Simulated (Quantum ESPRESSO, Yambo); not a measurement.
# BaF2 (1T monolayer): G0W0 with Yambo, start to end, part 2 of 2

Wanted: ground state, empty states, screening and self-energy for BaF2 (1T monolayer).

Quantum ESPRESSO 7.5 and Yambo 5.3.0; PBE and many-body steps on it, plane waves. Known limits of the many-body steps: not at the basis limit; no spin-orbit coupling.

So far. Step 3 (Bands along the symmetry lines): The gap is 6.238 eV, −0.001 eV from the run before at this level. Step 4 (Empty states on the mesh, 6×6×1 mesh, 194 bands): On this mesh the gap is 6.238 eV.

## Step 5: Conversion and set-up

This step: Yambo 5.3.0; conversion and set-up on PBE, plane waves, norm-conserving pseudopotentials.

The states are converted to the many-body program's format and the q mesh is built.

The run is started by

```
> (cd o/x.save; p2y > p2y.log; mv SAVE ../..); yambo > setup.log
```

What it wrote:

```text
 Yambo, version 5.3.0

 [02] CORE Variables Setup
 =========================

  [02.01] Unit cells
  ==================

  Cell kind             :  HCP
  Atoms in the cell     :  Ba  F
  number of Ba atoms    :  1
  number of F  atoms    :  2

  List of atomic masses
  Mass of Ba    :  137.3300
  Mass of F     :  18.99800

  List of atomic coordinates    : [cc]
  Ba1       :   0.00000   0.00000  14.17295  order 1
  F1       : -0.39842E-09   4.6006       16.019      order 2
  F2       :   3.98425   2.30031  12.32669  order 3

  Alat factors          :   7.96850   6.90092  28.34589 [a.u.]
  Direct lattice volume :   1558.74    [a.u.]
  Direct lattice vectors:  A[ 1 ]  A[ 2 ]  A[ 3 ]
   A[ 1 ]:  1.000000  0.000000  0.000000  [iru]
   7.968497  0.000000  0.000000  [cc]
   A[ 2 ]: -0.500000  1.000000  0.000000  [iru]
  -3.984248  6.900921  0.000000  [cc]
   A[ 3 ]:  0.000000  0.000000  1.000000  [iru]
    0.00000   0.00000  28.34589  [cc]

  Recip. lattice volume :  0.159135 [a.u.]
  Recip. lattice vectors:  B[ 1 ]  B[ 2 ]  B[ 3 ]
   B[ 1 ]:  1.000000  0.500000  0.000000  [iku]
   0.788503  0.455243 -0.000000  [cc]
   B[ 2 ]:  0.000000  1.000000  0.000000  [iku]
   0.000000  0.910485  0.000000  [cc]
   B[ 3 ]:  0.000000  0.000000  1.000000  [iku]
   0.000000 -0.000000  0.221661  [cc]

  [02.02] Symmetries
  ==================

  Inversion symmetry    : yes
  Spatial inversion     : yes
  Inversion index       :   7
  K-space Time-reversal : no
  Magnetic symmetries   : no
  Group table correct   : yes
  Symmetries units      :  [cc]

   [S  1]:   1.0000       0.0000       0.0000      0.11713E-18   1.0000       0.0000       0.0000       0.0000       1.0000
   [S  2]:   1.0000       0.0000       0.0000      0.11713E-18  -1.0000       0.0000       0.0000       0.0000      -1.0000
   [S  3]: -0.500000  0.866025  0.000000 -0.866025 -0.500000  0.000000  0.000000  0.000000  1.000000
[...]
[S 11]:  0.500000  0.866025  0.000000  0.866025 -0.500000  0.000000  0.000000  0.000000  1.000000
   [S 12]:  0.500000 -0.866025  0.000000 -0.866025 -0.500000  0.000000  0.000000  0.000000  1.000000

  [02.03] Reciprocal space
  ========================

  nG shells         :   5750
  nG charge         :  128685
  nG WFs            :  19099
  nC WFs            :  16145
  G-vecs. in first 80 shells:  [ Number ]
     1    3    5    7    9   15   27   39   41
    53   65   67   79   81   87   99  111  123
   135  137  149  161  167  179  191  203  215
[...]
803   815   827   839   851   863   875   899
  ...
  Shell energy in first 80 shells:  [ mHa ]
[...]
3785.85      3828.69      3951.53      3952.12      4105.22      4114.65      4123.49      4151.80      4216.06
    4344.60      4473.72      4566.29      4614.83      4630.56      4781.10      4815.10      4891.36      4934.20
[...]
K/Q-points units:
  rlu = crystal or reduced units; cc = cartesian coordinates; iku = interal k-units

  K [1]          [rlu]:  0.000000  0.000000  0.000000
         WF components:  16145
  K [2]          [rlu]:  0.000000  0.166667  0.000000
         WF components:  16057
  K [3]          [rlu]:  0.000000  0.333333  0.000000
         WF components:  16068
  K [4]          [rlu]:  0.000000 -0.500000  0.000000
         WF components:  16072
  K [5]          [rlu]:  0.166667  0.166667  0.000000
         WF components:  16075
  K [6]          [rlu]:  0.166667  0.333333  0.000000
         WF components:  16096
  K [7]          [rlu]:  0.333333  0.333333  0.000000
         WF components:  16071

  [02.05] Energies & Occupations
  ==============================

  [X] === General ===
  [X] Electronic Temperature                        :  0.000000  0.000000 [eV K]
  [X] Bosonic    Temperature                        :  0.000000  0.000000 [eV K]
  [X] Finite Temperature mode                       : no
  [X] El. density                                   :  0.10390E+24 [cm-3]
  [X] Fermi Level                                   : -4.851256 [eV]

  [X] === Gaps and Widths ===
  [X] Conduction Band Min                           :  6.238022 [eV]
  [X] Valence Band Max                              :  0.000000 [eV]
  [X] Filled Bands                                  :  12
  [X] Empty Bands                                   :   13  194
  [X] Direct Gap                                    :  6.239252 [eV]
  [X] Direct Gap localized at k                     :  1
  [X] Indirect Gap                                  :  6.238022 [eV]
  [X] Indirect Gap between kpts                     :   5   1
  [X] Last valence band width                       :  0.075739 [eV]
  [X] 1st conduction band width                     :  1.762546 [eV]

  E @ K [1]:  [eV]
  -23.38719 -18.80913 -18.66348  -8.39591  -8.22884  -8.22884  -1.18701  -1.18701
[...]
occ @ K [1]
[...]
E @ K [2]:  [eV]
[...]
occ @ K [2]
[...]
E @ K [3]:  [eV]
[...]
occ @ K [3]
[...]
E @ K [4]:  [eV]
[...]
occ @ K [4]
[...]
E @ K [5]:  [eV]
[...]
occ @ K [5]
[...]
E @ K [6]:  [eV]
[...]
occ @ K [6]
[...]
E @ K [7]:  [eV]
[...]
occ @ K [7]
[...]
2.000000  2.000000  2.000000  2.000000  0.000000  0.000000  0.000000  0.000000
   0.000000  0.000000  0.000000  0.000000  0.000000  0.000000  0.000000  0.000000

 [03] Transferred momenta grid and indexing
 ==========================================

 IBZ Q-points                                      :   7
 BZ  Q-points                                      :   36

 K/Q-points units:
 rlu = crystal or reduced units; cc = cartesian coordinates; iku = interal k-units

 Q [1]          [rlu]:  0.000000  0.000000  0.000000
 Q [2]          [rlu]:  0.22542E-19  0.16667       0.0000
 Q [3]          [rlu]:  0.45083E-19  0.33333       0.0000
 Q [4]          [rlu]: -0.67625E-19 -0.50000       0.0000
 Q [5]          [rlu]:  0.166667  0.166667  0.000000
 Q [6]          [rlu]:  0.166667  0.333333  0.000000
 Q [7]          [rlu]:  0.333333  0.333333  0.000000

  [03.01] X indexes
  =================

   [03.01.01] Sigma indexes
   ========================

 [06] Game Over & Game summary
```

## Step 6: Screening and self-energy, 6×6×1 mesh, 194 bands, screening to 142.9 eV

G0W0 replaces the xc potential by the self-energy, built once from these orbitals. Only a window of levels is corrected, while the sums run over the empty bands that the input names.

This step: G0W0 on PBE, plane waves, norm-conserving pseudopotentials.

The input, gw1.in:

```
HF_and_locXC
gw0
dyson
ppa
em1d
rim_cut
rim_w
RandQpts= 3000000
RandGvec= 100 RL
CUTGeo= "slab z"
RandGvecW= 9 RL
EXXRLvcs= 72 Ry
VXCRLvcs= 288 Ry
Chimod= "HARTREE"
% BndsRnXp
 1 | 194 |
%
NGsBlkXp= 10.5 Ry
% LongDrXp
 1 | 1 | 0 |
%
% GbndRnge
 1 | 194 |
%
DysSolver= "n"
ExtendOut
PPAPntXp= 27.21138 eV
% QPkrange
 5 | 5 | 11 | 14 |
 1 | 1 | 11 | 14 |
%
```

The run is started by

```
> OMP_NUM_THREADS=1 mpirun -n 4 yambo -F gw1.in -J gw1 -C gw1 > gw1.log
```

What it wrote:

```text
 Yambo, version 5.3.0

 [02] CORE Variables Setup
 =========================

  [... cell, symmetries and grids as in the set-up ...]

  [02.05] Energies & Occupations
  ==============================

  [X] === General ===
  [X] Electronic Temperature                        :  0.000000  0.000000 [eV K]
  [X] Bosonic    Temperature                        :  0.000000  0.000000 [eV K]
  [X] Finite Temperature mode                       : no
  [X] El. density                                   :  0.10390E+24 [cm-3]
  [X] Fermi Level                                   : -4.851256 [eV]

  [X] === Gaps and Widths ===
  [X] Conduction Band Min                           :  6.238022 [eV]
  [X] Valence Band Max                              :  0.000000 [eV]
  [X] Filled Bands                                  :  12
  [X] Empty Bands                                   :   13  194
  [X] Direct Gap                                    :  6.239252 [eV]
  [X] Direct Gap localized at k                     :  1
  [X] Indirect Gap                                  :  6.238022 [eV]
  [X] Indirect Gap between kpts                     :   5   1
  [X] Last valence band width                       :  0.075739 [eV]
  [X] 1st conduction band width                     :  1.762546 [eV]

 [03] Transferred momenta grid and indexing
 ==========================================

 IBZ Q-points                                      :   7
 BZ  Q-points                                      :   36

 K/Q-points units:
 rlu = crystal or reduced units; cc = cartesian coordinates; iku = interal k-units

 Q [1]          [rlu]:  0.000000  0.000000  0.000000
 Q [2]          [rlu]:  0.22542E-19  0.16667       0.0000
 Q [3]          [rlu]:  0.45083E-19  0.33333       0.0000
 Q [4]          [rlu]: -0.67625E-19 -0.50000       0.0000
 Q [5]          [rlu]:  0.166667  0.166667  0.000000
 Q [6]          [rlu]:  0.166667  0.333333  0.000000
 Q [7]          [rlu]:  0.333333  0.333333  0.000000

 [04] Coloumb potential Random Integration (RIM)
 ===============================================

 Performing RIM of v_slab

  [04.01] RIM initialization
  ==========================

  * Diagonal components only detected *

  8 x (sBL volume)        :  0.035363 [a.u.]
  sBZ random points       :  3000000
  Points outside the sBZ  :  24001124
  RL volume               :  0.159135 [a.u.]
  Integrated volume       :  0.159128 [a.u.]

  [04.02] RIM integrals
  =====================

  Gamma point sphere radius             :  0.035631 [a.u.]
  Points outside the sphere             :  2398760
  [Int_sBZ(q=0) 1/q^2]*(Vol_sBZ)^(-1/3) =:  7.425070
                                 should be <:  7.795600

  Summary of Coulomb integrals for non-metallic bands |Q|[au] RIM/Bare

  Q [1] 0.100000E-4 0.952469 * Q [2] 0.151748 0.969489
  Q [5] 0.262834 1.015545 * Q [3] 0.303495 1.017749
  Q [6] 0.401486 1.015738 * Q [4] 0.455243 1.013878
  Q [7] 0.525669 1.010823
  Non-periodic chartesian directions : none
  Optical renormalization            :  28.34589 [au]
  Polarizability dimension           : length

 [05] Coloumb potential CutOffslab
 =================================

 Cut directionsZ
 Slab Cutoff:Z
 Symmetry test passed : yes

 [06] Dipoles
 ============

  [06.01] Setup: observables and procedures
  =========================================

 [07] Dynamic Dielectric Matrix (PPA)
 ====================================

 [WR./gw1//ndb.pp]---------------------------------------------------------------
  Brillouin Zone Q/K grids (IBZ/BZ)                :    7   36    7   36
  RL vectors                                       :  19113 [WF]
  Coulomb cutoff potential                         : slab z
  Electronic Temperature                           :  0.000000 [K]
  Bosonic    Temperature                           :  0.000000 [K]
  PPA    diel. fun.  energies                      : Perdew, Burke & Ernzerhof(X)+Perdew, Burke & Ernzerhof(C)
  wavefunctions                                    : Perdew, Burke & Ernzerhof(X)+Perdew, Burke & Ernzerhof(C)
  Global Gauge                                     : length
  X matrix size                                    :   827
  X band range                                     :    1  194
  X e/h energy range                               : -1.000000 -1.000000 [eV]
  X Time ordering                                  : R
  X Hxc Kernel                                     : HARTREE
  X Drude frequency                                :  0.000000  0.000000
  X poles                                          :  100.0000 [o/o]
  RL vectors in the sum                            :  19113
  [r,Vnl] included                                 : yes
  Field direction                                  :  0.707107E-5  0.707107E-5   0.00000
  BZ energy Double Grid                            : no
  BZ energy DbGd points                            : 0
  BZ Q point size factor                           : -1.000000
  X Optical Averaged directions                    : none

 [08] Local Exchange-Correlation + Non-Local Fock
 ================================================

 [VXC] Plane waves :  128685
 [EXS] Plane waves :  16169

 QP @ state[ 1 ] K range:  1  1
 QP @ state[ 1 ] b range:  11  14
 QP @ state[ 2 ] K range:   5   5
 QP @ state[ 2 ] b range:  11  14

 [xc] Functional : Perdew, Burke & Ernzerhof(X)+Perdew, Burke & Ernzerhof(C)
 [xc] LIBXC used to calculate xc functional
  PP Number of Atomic Species                      :  2
  NLCC RL compoments                               :  128685
  PP Number of Atomic Species                      :  2
  NLCC RL compoments                               :  128685

 [xc] E_xc :  -13.08809 [Ha]
      E_xc :  -26.17618 [Ry]

  Local XC kind (lXC) : Perdew, Burke & Ernzerhof(X)+Perdew, Burke & Ernzerhof(C)
  Non-Local XC kind (nlXC) : Hartree-Fock

  Corrections @ K [1] :  [eV]
 <11|nlXC|11> = -29.26417  0.19089E-16 <11|lXC|11> = -21.85889  0.000000
 <12|nlXC|12> = -29.26421 -0.49313E-18 <12|lXC|12> = -21.85889  0.18882E-15
 <13|nlXC|13> = -1.796942  0.11312E-18 <13|lXC|13> = -4.546656  0.000000
 <14|nlXC|14> = -1.239699  0.15579E-18 <14|lXC|14> = -3.040162  0.000000

  Corrections @ K [5] :  [eV]
 <11|nlXC|11> = -28.67253 -0.17517E-17 <11|lXC|11> = -21.25353 -0.47204E-15
 <12|nlXC|12> = -29.20083  0.96179E-17 <12|lXC|12> = -21.79038 -0.37763E-15
 <13|nlXC|13> = -2.339680 -0.23602E-18 <13|lXC|13> = -5.264931  0.94408E-16
 <14|nlXC|14> = -3.535172  0.21906E-18 <14|lXC|14> = -6.737483 -0.32453E-16

 [09] Dyson equation: Newton solver
 ==================================

  [09.01] RIM-W interpolation
  ===========================

  [WARNING] RIM-W works only for 2D semiconductors with slab cutoff
  Found compatible q grid: 2D
  q_min[ 1 ]:  0.16667      0.13897E-11   0.0000     [rlu]
   0.166667  0.083333  0.000000 [iku]
  q_min[ 2 ]:  0.22542E-19  0.16667       0.0000     [rlu]
   0.22542E-19  0.16667       0.0000     [iku]
  G-vectors :   9
  G-vectors loaded:   61
  Number of interpolated frequencies:  2

  Evaluating coefficients q = 0
  Evaluating coefficients q = 0

  [09.02] RIM-W integrals
  =======================

  8 x (sBL volume)        :  0.035363 [a.u.]
  sBZ random points       :  3000000
  Points outside the sBZ  :  24001124
  RL volume               :  0.159135 [a.u.]
  Integrated volume       :  0.159128 [a.u.]

  [09.03] RIM integrals
  =====================

  Comparison between head Wc = W - v averages: < Wc > [au] RIM-W/RIM

   < -Wc [Q = 1] > 0.654566E-2 0.312487E-5 * < -Wc [Q = 2] > 0.001940 0.001879
   < -Wc [Q = 3] > 0.437458E-3 0.431728E-3 * < -Wc [Q = 4] > 0.160937E-3 0.159663E-3
   < -Wc [Q = 5] > 0.610973E-3 0.602001E-3 * < -Wc [Q = 6] > 0.220822E-3 0.218924E-3
   < -Wc [Q = 7] > 0.109918E-3 0.109294E-3

  Comparison between head Wc = W - v averages: < Wc > [au] RIM-W/RIM

   < -Wc [G = 1,G`=0] > 0.654566E-2 0.312487E-5 * < -Wc [G = 2,G`=0] >-0.773478E-3  0.00000
   < -Wc [G = 3,G`=0] >-0.773412E-3  0.00000 * < -Wc [G = 4,G`=0] > 0.479865E-4  0.00000
   < -Wc [G = 5,G`=0] > 0.479779E-4  0.00000 * < -Wc [G = 6,G`=0] >-0.157135E-4  0.00000
   < -Wc [G = 7,G`=0] >-0.157003E-4  0.00000 * < -Wc [G = 8,G`=0] >-0.205159E-5  0.00000
   < -Wc [G = 9,G`=0] >-0.205323E-5  0.00000

 [10] G0W0 (W PPA)
 =================

 [  GW  ] Bands range     :    1  194
 [GW/PPA] G damping       :  0.100000 [eV]

 QP @ state[ 1 ] K range:  1  1
 QP @ state[ 1 ] b range:  11  14
 QP @ state[ 2 ] K range:   5   5
 QP @ state[ 2 ] b range:  11  14

  Sc/G bands                                       :    1  194
  Sc/G damping                                     :  0.100000 ev
  Sc bands terminator                              : no
  Sx RL components                                 :  16169

  QP @ state[ 1 ] K range                          :  1  1
  QP @ state[ 1 ] b range                          :  11  14
  QP @ state[ 2 ] K range                          :   5   5
  QP @ state[ 2 ] b range                          :  11  14
  GF energies kind                                 : Perdew, Burke & Ernzerhof(X)+Perdew, Burke & Ernzerhof(C)
  GF WF`s kind                                     : Perdew, Burke & Ernzerhof(X)+Perdew, Burke & Ernzerhof(C)
  Xs energies kind                                 : Perdew, Burke & Ernzerhof(X)+Perdew, Burke & Ernzerhof(C)
  Xs WF`s kind                                     : Perdew, Burke & Ernzerhof(X)+Perdew, Burke & Ernzerhof(C)

 [14] Game Over & Game summary
```

Numbers from this step:

```yaml
g0w0_gap_on_the_points_computed: 9.777 eV
starting_gap_on_the_mesh: 6.238 eV
k_of_the_valence_top: 0, 0, 0
k_of_the_conduction_bottom: 0, 0, 0
least_direct_g0w0_gap_on_the_computed_points: 9.777 eV
z_at_the_valence_top: 0.8070
z_at_the_conduction_bottom: 0.9359
```

The gap on the mesh goes from 6.24 eV to 9.78 eV, a correction of +3.54 eV.

Limits: finite bands, cutoff and mesh; no spin-orbit coupling. v1 is the top filled band, c1 the lowest empty one. The levels before and after the correction (eV, zero at the valence-band top of each column):

```csv
,conduction bottom,valence top
Kohn-Sham,6.24,0.00
G0W0,9.78,0.00
```

```csv
,level,energy (eV)
Kohn-Sham,Γ v2-v1,-0.001
Kohn-Sham,Γ c1,6.238
Kohn-Sham,Γ c2,7.268
G0W0,Γ v2-v1,0.000
G0W0,Γ c1,9.777
G0W0,Γ c2,10.486
```

## Step 7: Where the time went

Times are wall times on the hardware named with each run, good to a factor of about two.

```csv
step,time,memory (GiB)
ground state,14 s,0.58
bands along the symmetry lines,11 s,0.45
empty states on the mesh,55 s,1.3
```

## Step 8: Results

* PBE gap: 6.24 eV, indirect (only 1 meV under the direct gap)
* G0W0 gap on the mesh: 9.78 eV
* GW settings: 6×6×1 mesh, 194 bands, screening to 142.9 eV, Godby-Needs plasmon pole
* known limits: not at the basis limit; no spin-orbit coupling

What this shows: G0W0 moves the gap on the mesh from 6.24 eV to 9.78 eV (+3.54 eV), with Z of 0.81 and 0.94 at the edges. Only 2 of the mesh's irreducible points were corrected, so a valley elsewhere could overtake. The dearest step here is «screening and self-energy». Bands and cutoff are finite, so the gap is not at the basis limit. The miss can reach some tenths of an eV and take either sign; the mesh is an error of its own. In the G0W0 run levels were corrected at 2 k points alone, so a gap called «on the mesh» is the least over those, and an edge elsewhere would be missed. The many-body steps are scalar-relativistic: spin-orbit coupling is not in them.

[Paths, hosts, dates, memory and timing lines, banners, echoed tables and standing remarks are left out of the program output.]

[Logs are printed without paths, hosts, clocks, repeated set-up lines and the standing remarks that a program may print on its own settings, such as how far it seeks lower states.]

[Runs of the session that timed out or met a known fault of the program may be left out.]

[Hosts, paths, dates, database ids (printed as entryN), source tags and the programs' standing remarks are cut or masked in the printed files.]
